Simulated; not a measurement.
# Quasiparticle gap of ZrSeS (1T monolayer), part 2 of 2

Wanted: the fundamental gap of ZrSeS (1T monolayer) with a many-body correction, and what it costs.

HSE06, then G0W0 on it, plane waves, PAW. Known limits of the many-body steps: not at the basis limit; coarse mesh for a sheet; no spin-orbit coupling.

So far. Step 2 (The starting point: HSE06): The gap is indirect, with the least direct gap 0.77 eV higher.

In doubt: masses and optical values from hybrid runs of this build are listed as unsure, which bears on the screening that GW takes from such a start.

### 3. G0W0 on the 6×6×1 mesh

Now the one-shot GW correction: screening in the RPA, then the self-energy of the levels asked for. This step takes PAW set soft_1 files.

This step: G0W0 on HSE06, plane waves, PAW; PAW set soft_1.

Input file input.yaml:

```yaml
crystal:
  lattice:
    - [3.6593573383, 0.0, 0.0]
    - [-1.8296786691, 3.1690964165, 0.0]
    - [0.0, 0.0, 29.3]
  atoms:
    - { symbol: Zr, position: [0.0, 0.0, 0.5040605163] }
    - { symbol: S, position: [0.3333333333, 0.6666666667, 0.5518313678] }
    - { symbol: Se, position: [0.6666666667, 0.3333333333, 0.4481686322] }
  periodic: [true, true, false]
kpoints:
  mp_grid: { grid: [6, 6, 1] }
hamiltonian:
  xc: hse06
  pseudopotentials: { kind: paw, paw: { folder: soft_1 } }
scf:
  occupations: { method: fixed }
gw:
  n_empty_bands: 232
  ecut_chi: 45
  qp_bands: [v2, c2]
  qp_kpoints: band_edges
  screening: { model: contour_deformation }
```

The run is started by

```sh
> dft run input.yaml --threads 4 --pin off --max-ram 17510MiB --backend cpu --events-out ev --progress --plain --runs-dir out
```

Numbers of over 12 decimals in the logs are rounded to 6 here.

What it wrote:

```text
[...]
Crystal: 3 atoms, lattice volume = 339.788 Å³
Basis set: ecut = 420 eV, 6577 PW (Γ)
Bands: 21, of which v1, the nominal top of the filled ones, is band 17 counted from 1 (16 counted from 0)
Symmetry: 6 space group operations
[...]
k-points: 7 of 36 (time reversal used)
[...]
SCF iter   8: F=-10559.330831 eV  HF=-10559.330837 eV  |F-HF|=5.24e-6  |Δ(HF+E_count)|=   3.34e-5  Δρ=8.25e-5  dr2=1.70e-5  ethr=4.98e-7  ⟨swp⟩=2.9  Hψ=338  notcnv=0
SCF 1 stopped early in 8 iterations: F = -10559.330831 eV  dr2 = 1.70e-5
[...]
Frozen-core exchange: fock
SCF iter   1: F=—  HF=-10564.015149 eV  |F-HF|=—  |Δ(HF+E_count)|=         —  Δρ=4.00e-3  dr2=1.83e-1  ethr=4.99e-7  ⟨swp⟩=12.0  Hψ=908  notcnv=1
[...]
SCF iter   7: F=-10563.980245 eV  HF=-10563.980246 eV  |F-HF|=8.81e-7  |Δ(HF+E_count)|=   2.19e-6  Δρ=1.20e-5  dr2=5.31e-6  ethr=6.15e-8  ⟨swp⟩=4.0  Hψ=431  notcnv=0
SCF 2 stopped early in 7 iterations: F = -10563.980245 eV  dr2 = 5.31e-6
hybrid outer 1: dexx = +1.430e-2 eV, tail = 7.83e-5 eV
[...]
Frozen-core exchange: fock
SCF iter   1: F=—  HF=-10563.980363 eV  |F-HF|=—  |Δ(HF+E_count)|=         —  Δρ=3.56e-5  dr2=1.19e-5  ethr=1.15e-6  ⟨swp⟩=2.4  Hψ=332  notcnv=0
[...]
SCF iter   4: F=-10563.980364 eV  HF=-10563.980364 eV  |F-HF|=1.87e-8  |Δ(HF+E_count)|=   1.29e-7  Δρ=2.23e-6  dr2=2.61e-8  ethr=3.87e-11  ⟨swp⟩=4.6  Hψ=818  notcnv=0
SCF 3 converged in 4 iterations: F = -10563.980364 eV  dr2 = 2.61e-8
[...]
NSCF: frozen V_eff on 7 k-points
Exchange-term sweep: 0 of 7 (spin, k) points
Exchange-term sweep: 1 of 7 (spin, k) points
Exchange-term sweep: 2 of 7 (spin, k) points
Exchange-term sweep: 3 of 7 (spin, k) points
Exchange-term sweep: 4 of 7 (spin, k) points
Exchange-term sweep: 5 of 7 (spin, k) points
Exchange-term sweep: 6 of 7 (spin, k) points
Exchange-term sweep: 7 of 7 (spin, k) points
G₀W₀ screening: q 1/7
[... further progress lines ...]
[...]
Free energy (F): -10563.980364 eV
Frozen-core exchange: fock
[...]
Internal energy: -10563.980364 eV  (E = F + TS)
E sigma→0 (E₀):  -10563.980364 eV
Fermi energy:    -6.253329 eV
[...]
--- Band table (eV; the first three rows and the last of 7) ---
  k-point 0: bands = [... 13 lower, -9.5663, -7.7098, -6.2533, -6.2533, -4.2496, -4.2496]
  k-point 1: bands = [... 13 lower, -9.4405, -8.0467, -7.1951, -6.9354, -4.3054, -3.3965]
  k-point 2: bands = [... 13 lower, -9.4352, -9.3704, -7.6577, -7.4269, -4.8119, -2.5829]
  k-point 6: bands = [... 13 lower, -10.1678, -8.9316, -8.6363, -8.6114, -3.3177, -2.8315]
  the weakly bound empty levels are not read free of the cell's end (exact_exchange)
  guard bands above this table: 2 of the run's 21 bands. The solve was not asked for them (output.publish_guard_bands: true or output.eigenvalues: true publishes all)
--- G₀W₀: contour deformation, 7 samples at zero and on the imaginary axis and 2 off it, 36 q-points, 232 empty bands' worth ---
  eigenvalues of the whole cell's RPA ε∞ on this k-mesh (on a slab, of 1 + 4πα/V) = 1.1578, 3.0999, 3.0999; static W/v taken at q = 0 is 0.527285
  gw.qp_kpoints: band_edges: 6 of 7 stored k-points solved, in 1 pass; an edge of the gap read off the rows below is read off those points alone
    valence top: of the k-points left out ik 5 came nearest to being solved in a further pass, in band 17 (counted from 1, as in the quasiparticle table): it holds the edge there only if its correction is more favourable than any solved in that band by at least 1.740 eV; those differ by 0.088 eV
    conduction bottom: of the k-points left out ik 5 came nearest to being solved in a further pass, in band 18 (counted from 1, as in the quasiparticle table): it holds the edge there only if its correction is more favourable than any solved in that band by at least 0.895 eV; those differ by 0.073 eV
    ik  band        ε_KS         Σx   Σc(E_QP)       V_xc       Z   E_QP_lin       E_QP  E_QP is
     0    16     -6.2533   -17.7576     1.5772   -16.2928  0.7581    -6.1412    -6.1409  root
     0    17     -6.2533   -17.7576     1.5772   -16.2928  0.7581    -6.1412    -6.1409  root
     0    18     -4.2496   -10.1599    -4.2352   -15.0916  0.7475    -3.5359    -3.5531  root
     0    19     -4.2496   -10.1599    -4.2352   -15.0916  0.7475    -3.5359    -3.5531  root
     1    16     -7.1951   -17.2137     1.9559   -15.2757  0.7464    -7.1772    -7.1772  root
     1    17     -6.9354   -17.2442     1.4766   -15.8473  0.7514    -6.8558    -6.8556  root
     1    18     -4.3054    -9.9296    -4.0000   -14.5955  0.7493    -3.6240    -3.6394  root
     1    19     -3.3965   -10.5977    -4.3357   -15.6160  0.7341    -2.6945    -2.7139  root
     2    16     -7.6577   -17.4618     2.1022   -15.3931  0.7396    -7.6243    -7.6242  root
     2    17     -7.4269   -17.5100     1.8159   -15.7573  0.7454    -7.3638    -7.3636  root
     2    18     -4.8119    -9.5753    -3.7304   -13.9413  0.7544    -4.1632    -4.1764  root
     2    19     -2.5829   -10.5748    -4.9219   -16.1660  0.7189    -1.8946    -1.9137  root
     3    16     -8.0580   -17.3968     2.2172   -15.1848  0.7335    -8.0529    -8.0529  root
     3    17     -7.4507   -17.7469     1.9837   -15.8241  0.7459    -7.3899    -7.3898  root
     3    18     -5.0242    -9.7021    -3.5951   -13.9380  0.7555    -4.3703    -4.3834  root
     3    19     -2.2879   -10.8812    -5.2254   -16.8018  0.7172    -1.5701    -1.5927  root
     4    16     -8.0472   -17.1116     1.8113   -15.3741  0.7323    -7.9736    -7.9733  root
     4    17     -7.2843   -17.6331     2.0373   -15.6422  0.7442    -7.2379    -7.2378  root
     4    18     -3.9205    -9.7546    -4.2000   -14.5907  0.7426    -3.2683    -3.2843  root
     4    19     -3.4991   -10.0528    -4.0172   -14.7179  0.7388    -2.8353    -2.8513  root
     6    16     -8.6363   -17.6220     2.2517   -15.4434  0.7173    -8.5633    -8.5631  root
     6    17     -8.6114   -17.5853     2.4993   -15.1104  0.7214    -8.5870    -8.5869  root
     6    18     -3.3177    -9.6371    -4.7059   -14.9668  0.7352    -2.6771    -2.6939  root
     6    19     -2.8315   -10.3662    -4.5295   -15.5564  0.7221    -2.1549    -2.1707  root
```

Run time: 5.6 min. Hardware: 4 threads of Arm Neoverse V1, shared host; peak memory 4.8 GiB; 21 min of CPU time.

Numbers from this step:

```
bands summed                                 : 249
plane waves in the screening matrix          : 201
q-points in the mesh                         : 36
G0W0 gap on the mesh                         : 1.757 eV
k of the valence top                         : 0, 0, 0
k of the conduction bottom                   : 0, -0.5, 0
starting gap on the mesh                     : 1.229 eV
Z at the valence top                         : 0.7581
Z at the conduction bottom                   : 0.7555
least direct G0W0 gap on the computed points : 2.588 eV
```

The gap on the mesh goes from 1.23 eV to 1.76 eV, a correction of +0.53 eV. Between the two edge states, bare exchange in place of the xc potential would open the gap by 5.70 eV, and correlation takes back 5.17 eV.

Limits: finite bands, cutoff and mesh; coarse mesh for a sheet; no spin-orbit coupling. v1 is the top filled band, c1 the lowest empty one. Levels before and after the correction, in eV, zero at the valence-band top of each column:

```csv
,conduction bottom,valence top
HSE06,1.23,0.00
G0W0,1.76,0.00
```

```csv
,level,occupation,energy (eV)
HSE06,Γ v2-v1,2,0.000
HSE06,Γ c1-c2,0,2.004
HSE06,(0 -0.5 0) v2,2,-1.805
HSE06,(0 -0.5 0) v1,2,-1.197
HSE06,(0 -0.5 0) c1,0,1.229
HSE06,(0 -0.5 0) c2,0,3.965
G0W0,Γ v2-v1,2,0.000
G0W0,Γ c1-c2,0,2.588
G0W0,(0 -0.5 0) v2,2,-1.912
G0W0,(0 -0.5 0) v1,2,-1.249
G0W0,(0 -0.5 0) c1,0,1.757
G0W0,(0 -0.5 0) c2,0,4.548
```

The parts of the quasiparticle energy at the two band edges (eV; QP = start + Σx + Σc − Vxc):

| run | edge | start | Σx | Σc | Vxc | Z | QP |
| --- | --- | --- | --- | --- | --- | --- | --- |
| G0W0 | valence top | -6.25 | -17.76 | 1.58 | -16.29 | 0.76 | -6.14 |
| G0W0 | conduction bottom | -5.02 | -9.70 | -3.60 | -13.94 | 0.76 | -4.38 |

For a hybrid start, Vxc holds its share of exact exchange.

### 4. Summary of results

```yaml
hse06_gap: 1.23 eV, indirect
g0w0_gap_on_the_mesh: 1.76 eV, from k = Γ to k = (0.000, -0.500, 0.000)
gw_settings: 6×6×1 mesh, 232 empty bands, screening to 45 eV, PAW set soft_1 files
known_limits: not at the basis limit; coarse mesh for a sheet; no spin-orbit coupling
```

**Reading.** The correction moves the gap on the mesh from 1.23 eV to 1.76 eV (+0.53 eV): the valence edge shifts by +0.11 eV and the conduction edge by +0.64 eV on the run's own scale; in a sheet such absolute shifts are far from their band limit. Z is 0.76 and 0.76 at the edges, as usual for well-defined quasiparticles. The GW step took 5.6 min, about 3.7 times the 91 s of the HSE06 step. Bands and cutoff are finite, so the gap is not at the basis limit. The miss can reach some tenths of an eV and take either sign; the mesh is an error of its own. The mesh in the plane is coarse for a sheet; gap and any exciton binding can still move on denser ones. The many-body steps are scalar-relativistic: spin-orbit coupling is not in them.

[Paths, hosts, dates, memory and timing lines, banners, echoed tables and standing remarks are left out of the program output.]

[Logs are printed without paths, hosts, clocks, repeated set-up lines and the standing remarks that a program may print on its own settings, such as how far it seeks lower states.]

[Runs of the session that timed out or met a known fault of the program may be left out.]

[Cells called generated may have been cut or substituted from an entry of the Crystallography Open Database or the Materials Project.]

[Hosts, paths, dates, database ids (printed as entryN), source tags and the programs' standing remarks are cut or masked in the printed files.]
